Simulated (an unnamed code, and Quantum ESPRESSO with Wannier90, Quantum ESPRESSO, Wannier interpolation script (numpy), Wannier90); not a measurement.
## 1T NiSSe monolayer in the unnamed code and in Quantum ESPRESSO with Wannier90

The same cell of 1T NiSSe monolayer goes through two programs. Which numbers are robust?

Method: PBE, plane waves, spinors with spin–orbit coupling; Wannier interpolation, in the unnamed code, and Quantum ESPRESSO with Wannier90.

Most raw output is cut from this account.

**1. Set-up**

The cell holds 3 atoms: 1 Ni, 1 S and 1 Se. Cell: a = 3.245 Å, b = 3.245 Å, c = 15.720 Å, α = 90.0°, β = 90.0°, γ = 120.0°. own sheet built from covalent radii, 13 A of vacuum; start for a relaxation. Vacuum lies along c.

 

**2. Coarse relaxation**

The built sheet is only a guess, so atoms and in-plane cell are relaxed first, cheaply: no spin–orbit coupling and a coarse mesh. The height of the cell is held.

Input file input.yaml:

```yaml
crystal:
  lattice:
    - [3.24478, 0.0, 0.0]
    - [-1.62239, 2.810062, 0.0]
    - [0.0, 0.0, 15.72]
  atoms:
    - { symbol: Ni, position: [0.0, 0.0, 0.5053087] }
    - { symbol: S, position: [0.33333333, 0.66666667, 0.5839142] }
    - { symbol: Se, position: [0.66666667, 0.33333333, 0.4107771] }
kpoints:
  mp_grid: { grid: [6, 6, 1] }
scf:
  occupations: { method: fermi_dirac, width: 0.05 }
  max_iter: 100
hamiltonian:
  xc: pbe
relax:
  adjacent_minimum: "off"
  f_tol: 0.05
  max_steps: 40
  cell: { fix: [c, alpha, beta] }
```

Started as:

```bash
dft run input.yaml --threads 4 --pin off --max-ram 10240MiB --backend cpu --events-out ev --progress --plain --runs-dir out
```

It took 4.9 s on 4 threads of Arm Neoverse V2, shared host; peak memory 0.42 GiB.

Relaxation path:

```
step  energy less that of the first step (eV)  largest force component (eV/Å)  pressure (GPa)  volume (Å³)
   1                                   0.0000                          0.3139            1.22       143.34
   2                                  -0.1578                          0.4836            0.28       154.97
   3                                  -0.1849                          0.1906           -0.28       165.89
   4                                  -0.1981                          0.1095           -0.17       161.53
   5                                  -0.1984                          0.0658            0.17       161.06
   6                                  -0.1989                          0.0005           -0.01       161.48
  7*                                  -0.2011                          0.0020            0.02       161.48
```

Relaxation steps marked * repeat the geometry before them on a plane-wave basis chosen anew for their cell, so energy and pressure can jump there.

Forces are held to the 6 operations that the run works with; a distortion that breaks them can't arise in this run.

| cell as run | before | after | change |
| --- | --- | --- | --- |
| a (Å) | 3.245 | 3.444 | +6.1 % |
| b (Å) | 3.245 | 3.444 | +6.1 % |

The atoms that moved most (Å, along periodic axes as changes of fractional coordinates times the final cell, across vacuum about the mean position):

| atom | dx | dy | dz | length |
| --- | --- | --- | --- | --- |
| Se3 | 0.000 | 0.000 | 0.172 | 0.172 |
| S2 | 0.000 | 0.000 | -0.141 | 0.141 |
| Ni1 | 0.000 | 0.000 | -0.031 | 0.031 |

The relaxed structure:

```xyz
3
Lattice="3.4440 0.0000 0.0000 -1.7220 2.9826 0.0000 0.0000 0.0000 15.7200" Properties=species:S:1:pos:R:3
Ni    0.0000    0.0000    7.9123
S     0.0000    1.9884    9.0384
Se    1.7220    0.9942    6.6293
```

**3. Relaxation**

A finer mesh and a tighter force limit finish the relaxation; a new start also renews the basis for the changed cell.

Input file input.yaml:

```yaml
crystal:
  lattice:
    - [3.4440239127, 0.0, 0.0]
    - [-1.7220119564, 2.9826121997, 0.0]
    - [0.0, 0.0, 15.72]
  atoms:
    - { symbol: Ni, position: [0.0, 0.0, 0.503327791] }
    - { symbol: S, position: [0.3333333333, 0.6666666667, 0.5749616834] }
    - { symbol: Se, position: [0.6666666667, 0.3333333333, 0.4217105256] }
kpoints:
  mp_grid: { grid: [8, 8, 1] }
scf:
  occupations: { method: fermi_dirac, width: 0.05 }
  max_iter: 100
hamiltonian:
  xc: pbe
relax:
  adjacent_minimum: "off"
  f_tol: 0.01
  max_steps: 60
  cell: { fix: [c, alpha, beta] }
```

Run time: 2.7 s. Hardware: 4 threads; peak memory 0.43 GiB; 9.5 s of CPU time.

Little changed from the start: no atom moved by 0.005 Å and no cell edge by 0.1 %.

**4. SCF on spinors, the unnamed code**

Without spin–orbit coupling the spin Hall conductivity of a non-magnetic crystal vanishes, so the run uses two-component states. It also sets the energy scale for the windows of the Wannier step. A path through the zone is solved too, as a test for the model.

Input file input.yaml:

```yaml
crystal:
  lattice:
    - [3.4415918057, 0.0, 0.0]
    - [-1.7207959029, 2.9805059332, 0.0]
    - [0.0, 0.0, 15.72]
  atoms:
    - { symbol: Ni, position: [0.0, 0.0, 0.5033540517] }
    - { symbol: S, position: [0.3333333333, 0.6666666667, 0.5751085572] }
    - { symbol: Se, position: [0.6666666667, 0.3333333333, 0.4215373912] }
kpoints:
  mp_grid: { grid: [7, 7, 1] }
  band_path:
    path:
      - [0.0, 0.0, 0.0]
      - [0.5, 0.0, 0.0]
      - [0.3333333333, 0.3333333333, 0.0]
      - [0.0, 0.0, 0.0]
    npoints: 15
scf:
  occupations: { method: fermi_dirac, width: 0.05 }
  n_extra_bands: 8
  max_iter: 120
hamiltonian:
  xc: pbe
magnetization:
  noncollinear: true
  spin_orbit: true
output:
  write_bands: true
  eigenvalues: true
checkpoint:
  write: ck
```

It took 16 s on 4 threads; peak memory 0.94 GiB; 62 s of CPU time.

Numbers from this step:

```yaml
fermi_energy: -0.1539 eV
gap_the_smaller_of_mesh_and_path: 0.249 eV
```

The run, held to time reversal, converged; its Fermi energy lies at -0.15 eV on this program's zero.

**5. Topological invariants**

The run restarts from the converged density, follows the filled states over planes of the zone, and reads parities where the symmetry of the state allows it.

input.yaml, the sections that differ from step 4:

```yaml
kpoints:
  mp_grid: { grid: [7, 7, 1] }
checkpoint:
  read: ck
output:
  topological_invariants: true
# crystal, scf, hamiltonian, magnetization: as in step 4
```

Elapsed: 18 s, on 4 threads; peak memory 0.99 GiB; 68 s of CPU time.

Planes of the zone:

```
normal   place  result
    b3  centre   ν = 0
```

The Z₂ index is 0: no edge states are protected by time reversal.

**6. Wannier functions**

The dense sums are done on a tight-binding model made from this coarse mesh. The frozen window covers the Fermi energy, where the model has to be best; the outer window reaches high to give the trial orbitals states to project on.

Trial orbitals: Ni 4s, Ni 3d, S 3s, S 3p, Se 4s and Se 4p (28 spinor functions). The windows are counted from -0.13 eV, midway between the highest filled and the lowest empty state of the run before: outer to 11.3 eV above it, frozen to 3.1 eV.

Edit input.yaml of step 5 so:

```diff
@@ -23,2 +23,12 @@
 output:
-  topological_invariants: true
+  wannier:
+    kmesh: [5, 5, 1]
+    projections:
+      - { species: Ni, l: s, shell: 4 }
+      - { species: Ni, l: d, shell: 3 }
+      - { species: S, l: s, shell: 3 }
+      - { species: S, l: p, shell: 3 }
+      - { species: Se, l: s, shell: 4 }
+      - { species: Se, l: p, shell: 4 }
+    seedname: w
+    disentanglement: { window: [-15.31, 11.14], frozen_window: [-15.31, 3.0] }
```

Wall time 13 s (4 threads); peak memory 0.92 GiB.

The run warns that some states missed the solver's threshold; the test on the path below shows whether that reached the model.

The run wrote the overlaps, projections and energies for the next step.

**7. Sums over the zone**

Now the model is summed over the zone. Several meshes show the convergence; the finer ones use the symmetry of the state to skip equivalent points.

A script picks the subspace from the projections, lowers the spread by a short descent, and takes spin and orbital operators from the orthonormalised projections. Pairs of states closer than 0.02 eV are damped in the spin and orbital sums (the key broadening serves the optics alone). Meshes are rounded to multiples of the Wannier mesh, and the results are averaged over the point group, which imposes its zeros and equalities. The tops of the windows are set anew from the energies on the Wannier mesh. The cell holds 15.7 Å along the normal, vacuum included. Logs give S/cm of that cell; tables and results give the sheet's conductance, and components with a current or field along the normal have no meaning.

Input file berry.in:

```
seed = w
model = projections
fermi_energy = -0.12862
temperature = 300
threads = 4
meshes = 55 55 1  115 115 1  175 175 1
reduce_mesh = true
outer_window = -15.31 11.13
frozen_window = -15.31 3.00
subspace_iterations = 15
spread_steps = 150
start = atomic
broadening = 0.1
plane = -0.5 -0.5 -0.0  1 0 0  0 1 0
plane_points = 61
bands_file = bands.tsv
path = 0 0 0  0.5 0 0  0.33333333 0.33333333 0  0 0 0
check_window = 1.62
```

Started as:

```bash
python berry.py berry.in
```

Run time: 6.8 s. Hardware: 4 threads; peak memory 0.14 GiB.

The model follows the run's bands within 1.62 eV of the Fermi energy to 16 meV r.m.s. and 59 meV at worst, inside the 50 and 400 meV that were set as limits.

On the meshes from coarse to fine the spin Hall component z:xy at 300 K reads -0.015, -0.015 and -0.015 (hbar/e) e²/h. The value is small.

T = 300 K, mesh [175, 175, 1]. The spin Hall conductivity, z:xy by shift of the Fermi energy, zero at the neutral filling:

shift of the Fermi energy (eV), spin Hall conductivity, z:xy ((hbar/e) e²/h) and a bar from the least value:
```
    -1.50      -0.13 ###
    -1.40       0.15 ##########
    -1.30       0.33 ##############
    -1.20       0.43 ################
    -1.10       0.48 ##################
    -1.00       0.40 ################
    -0.90       0.30 #############
    -0.80       0.31 ##############
    -0.65       1.00 ##############################
    -0.55       0.95 #############################
    -0.45       0.38 ###############
    -0.35       0.44 #################
    -0.25       0.31 ##############
    -0.15       0.04 #######
    -0.05      -0.01 ######
     0.00      -0.01 ######
     0.05      -0.01 ######
     0.15       0.01 ######
     0.25      -0.04 #####
     0.35      -0.26 
     0.45      -0.25 
     0.55       0.02 #######
     0.65      -0.17 ##
     0.80       0.06 ########
     0.90       0.46 #################
     1.00       0.46 #################
     1.10       0.46 #################
     1.20       0.50 ##################
     1.30       0.54 ###################
     1.40       0.55 ###################
     1.50       0.22 ###########
```

**8. The state with spin–orbit coupling, Quantum ESPRESSO**

The second program starts from the same cell.

Input file scf.in:

```
&control
  calculation = 'scf', prefix = 'w', outdir = './tmp', pseudo_dir = './pseudo'
/
&system
  ibrav = 0, nat = 3, ntyp = 3
  ecutwfc = 83
  occupations = 'smearing', smearing = 'fd', degauss = 0.003675
  nbnd = 49
  noncolin = .true., lspinorb = .true.
/
&electrons
  conv_thr = 1e-09, mixing_beta = 0.4, mixing_mode = 'plain', electron_maxstep = 100
/
CELL_PARAMETERS angstrom
 3.44159181 0.00000000 -0.00000000
 -1.72079590 2.98050593 0.00000000
 -0.00000000 0.00000000 15.72000000
ATOMIC_SPECIES
 Ni 1.0 Ni.upf
 S 1.0 S.upf
 Se 1.0 Se.upf
ATOMIC_POSITIONS crystal
 Ni -0.00000000 0.00000000 0.50335405
 S 0.33333333 0.66666667 0.57510856
 Se 0.66666667 0.33333333 0.42153739
K_POINTS automatic
 7 7 1 0 0 0
```

Started as:

```bash
OMP_NUM_THREADS=1 mpirun -n 4 pw.x -nk 4 -in scf.in > scf.out
```

This step gave:

| Quantity | Value |
| --- | --- |
| Fermi energy | -0.0469 eV |

The run, held to time reversal, converged; its Fermi energy lies at -0.05 eV on this program's zero.

**9. States on the Wannier mesh**

This interface needs every point of a uniform mesh, without symmetry, and many empty states for the outer window.

Input file nscf.in:

```
&control
  calculation = 'nscf', prefix = 'w', outdir = './tmp', pseudo_dir = './pseudo', verbosity = 'low'
/
&system
  ibrav = 0, nat = 3, ntyp = 3
  ecutwfc = 83
  occupations = 'smearing', smearing = 'fd', degauss = 0.003675
  nbnd = 112
  noncolin = .true., lspinorb = .true.
  nosym = .true., noinv = .true.
/
&electrons
  conv_thr = 1e-09, mixing_beta = 0.4, mixing_mode = 'plain', electron_maxstep = 100, diago_full_acc = .true.
/
CELL_PARAMETERS angstrom
 3.44159181 0.00000000 -0.00000000
 -1.72079590 2.98050593 0.00000000
 -0.00000000 0.00000000 15.72000000
ATOMIC_SPECIES
 Ni 1.0 Ni.upf
 S 1.0 S.upf
 Se 1.0 Se.upf
ATOMIC_POSITIONS crystal
 Ni -0.00000000 0.00000000 0.50335405
 S 0.33333333 0.66666667 0.57510856
 Se 0.66666667 0.33333333 0.42153739
K_POINTS crystal
25
 0.0000000000 0.0000000000 0.0000000000 0.04000000
 0.0000000000 0.2000000000 0.0000000000 0.04000000
 0.0000000000 0.4000000000 0.0000000000 0.04000000
 ... (the rest of the uniform mesh)
```

Started as:

```bash
OMP_NUM_THREADS=1 mpirun -n 4 pw.x -nk 4 -in nscf.in > nscf.out
```

**10. The interface to Wannier90**

Overlaps between neighbouring points give spreads and the position operator; the spin matrices serve the spin current.

Input file pw2wan.in:

```
&inputpp
  outdir = './tmp', prefix = 'w', seedname = 'w'
  write_mmn = .true., write_amn = .true., write_spn = .true., spn_formatted = .true.
/
```

Started as:

```bash
OMP_NUM_THREADS=1 mpirun -n 4 pw2wannier90.x -in pw2wan.in > pw2wannier90.out
```

**11. Wannier90**

Wannier90 first disentangles the subspace, then fixes the gauge.

Input file w.win:

```
num_wann = 28
num_bands = 94
exclude_bands = 1-18
dis_win_max = 21.09
dis_froz_max = 3.12
dis_num_iter = 200
dis_conv_tol = 1e-7
dis_mix_ratio = 0.8
num_iter = 200
conv_tol = 1e-6
conv_window = 4
num_print_cycles = 50
guiding_centres = true
spinors = true
spn_formatted = true
write_u_matrices = true
begin projections
f=-0.000000,0.000000,0.503354:s;d
f=0.333333,0.666667,0.575109:s;p
f=0.666667,0.333333,0.421537:s;p
end projections
begin unit_cell_cart
ang
 3.44159181 0.00000000 -0.00000000
 -1.72079590 2.98050593 0.00000000
 -0.00000000 0.00000000 15.72000000
end unit_cell_cart
begin atoms_frac
Ni -0.00000000 0.00000000 0.50335405
S 0.33333333 0.66666667 0.57510856
Se 0.66666667 0.33333333 0.42153739
end atoms_frac
mp_grid = 5 5 1
begin kpoints
 0.0000000000 0.0000000000 0.0000000000
 0.0000000000 0.2000000000 0.0000000000
 0.0000000000 0.4000000000 0.0000000000
 ... (the rest of the uniform mesh)
end kpoints
```

Started as:

```bash
OMP_NUM_THREADS=1 mpirun -n 4 wannier90.x w > wannier90.out
```

Wannier90's subspace iteration was stopped at its cap, which is common practice; the check of the interpolation is the first test of the model.

Read from the output:

| Property | Result |
| --- | --- |
| gauge-invariant spread | 23.35 Å² |
| diagonal spread | 0.03927 Å² |
| off-diagonal spread | 4.047 Å² |
| total spread | 27.44 Å² |

Interpolated by postw90 (geninterp) along a path through the zone, the model misses the run's bands near the Fermi energy by 13 meV r.m.s. (61 meV at most).

**12. Sums over the zone**

The same sums are made on Wannier90's model.

A script takes Wannier90's subspace and gauge as they are, with no iterations of its own, and reads the exact spin matrices. Pairs of states closer than 0.02 eV are damped in the spin and orbital sums (the key broadening serves the optics alone). Meshes are rounded to multiples of the Wannier mesh, and the results are averaged over the point group, which imposes its zeros and equalities. The cell holds 15.7 Å along the normal, vacuum included. Logs give S/cm of that cell; tables and results give the sheet's conductance, and components with a current or field along the normal have no meaning.

Input file berry.in:

```
seed = w
model = wannier90
reduce_mesh = true
fermi_energy = -0.01031
temperature = 300
threads = 4
meshes = 55 55 1  115 115 1  175 175 1
outer_window = -15.24 21.09
frozen_window = -15.24 3.12
broadening = 0.2
plane = -0.5 -0.5 -0.0  1 0 0  0 1 0
plane_points = 61
```

Started as:

```bash
python berry.py berry.in
```

Wall time 5.1 s (4 threads); peak memory 0.19 GiB; 12 s of CPU time.

The model follows the run's bands within 1.63 eV of the Fermi energy to 13 meV r.m.s. and 61 meV at worst, inside the 50 and 400 meV that were set as limits.

On the meshes from coarse to fine the spin Hall component z:xy at 300 K reads -0.008, -0.008 and -0.008 (hbar/e) e²/h. The value is small.

**13. The two chains compared**

Potentials: PAW in the unnamed code, norm-conserving in Quantum ESPRESSO. Cutoffs 420 and 1129.3 eV, self-consistent meshes 7×7×1 and 7×7×1, smearing 0.05 and 0.05 eV.

| quantity | unnamed code | Quantum ESPRESSO |
| --- | --- | --- |
| spin Hall conductivity ((hbar/e) e²/h) | -0.015 | -0.008 |
| miss along the path near the Fermi energy, r.m.s. (eV) | 0.01615 | 0.0134 |

The runs together. Table of spin Hall conductivity by shift of the Fermi energy, zero at the neutral filling; values in (hbar/e) e²/h:

```csv
shift of the Fermi energy (eV),unnamed code,Quantum ESPRESSO
-1.50,-0.128,-0.452
-1.40,0.154,-0.039
-1.35,0.25,0.11
-1.25,0.388,0.298
-1.20,0.433,0.352
-1.10,0.478,0.42
-1.00,0.399,0.334
-0.95,0.326,0.274
-0.85,0.272,0.201
-0.75,0.473,0.384
-0.70,0.779,0.68
-0.60,1.08,1.12
-0.55,0.949,1.00
-0.45,0.382,0.397
-0.35,0.439,0.353
-0.30,0.418,0.317
-0.20,0.16,0.097
-0.10,-0.004,-0.003
-0.05,-0.013,-0.008
0.00,-0.015,-0.008
0.05,-0.014,-0.004
0.10,-0.008,0.013
0.20,0.018,0.013
0.30,-0.173,-0.187
0.35,-0.261,-0.231
0.45,-0.25,-0.123
0.55,0.022,-0.125
0.60,-0.036,-0.282
0.70,-0.173,-0.248
0.75,-0.034,-0.177
0.85,0.243,-0.082
0.95,0.488,0.362
1.00,0.456,0.411
1.10,0.463,0.425
1.20,0.497,0.458
1.25,0.515,0.49
1.35,0.561,0.609
1.40,0.545,0.636
1.50,0.22,0.272
```

**14. What came out**

```json
{
  "spin Hall conductivity, the unnamed code": "-0.015 (hbar/e) e²/h",
  "spin Hall conductivity, Quantum ESPRESSO": "-0.008 (hbar/e) e²/h",
  "direct gap between filled and empty bands": "open",
  "Z₂ index of the sheet": "0"
}
```

At the Fermi energy the spin Hall values are small in both programs, -0.015 and -0.008. The Z₂ index is 0: no edge states are protected by time reversal. The zeros of the two scans lie at different places in the gap, so features outside it appear shifted against each other. Both models are summed by one script on like meshes, so this tests the states and the Wannier functions, not the sum. The spin operators differ too: projected for the unnamed code, exact for Quantum ESPRESSO. Only the intrinsic part is computed; wherever there are carriers, scattering adds side-jump and skew parts of either sign.

[Logs and program files are shortened in this print: banners, set-up blocks, solver, clock and traceback lines can be left out without a mark of their own.]

[Logs are printed without paths, hosts, clocks, repeated set-up lines and the standing remarks that a program may print on its own settings, such as how far it seeks lower states.]

[Hosts, paths, dates, database ids (printed as entryN), source tags and the programs' standing remarks are cut or masked in the printed files.]

[Where a cell is said to come from a database of computed structures, the database is the Materials Project.]

[Lattice constants of own cells that a recipe calls measured were typed without a cited source.]

[This study's Quantum ESPRESSO runs used version 7.5.]
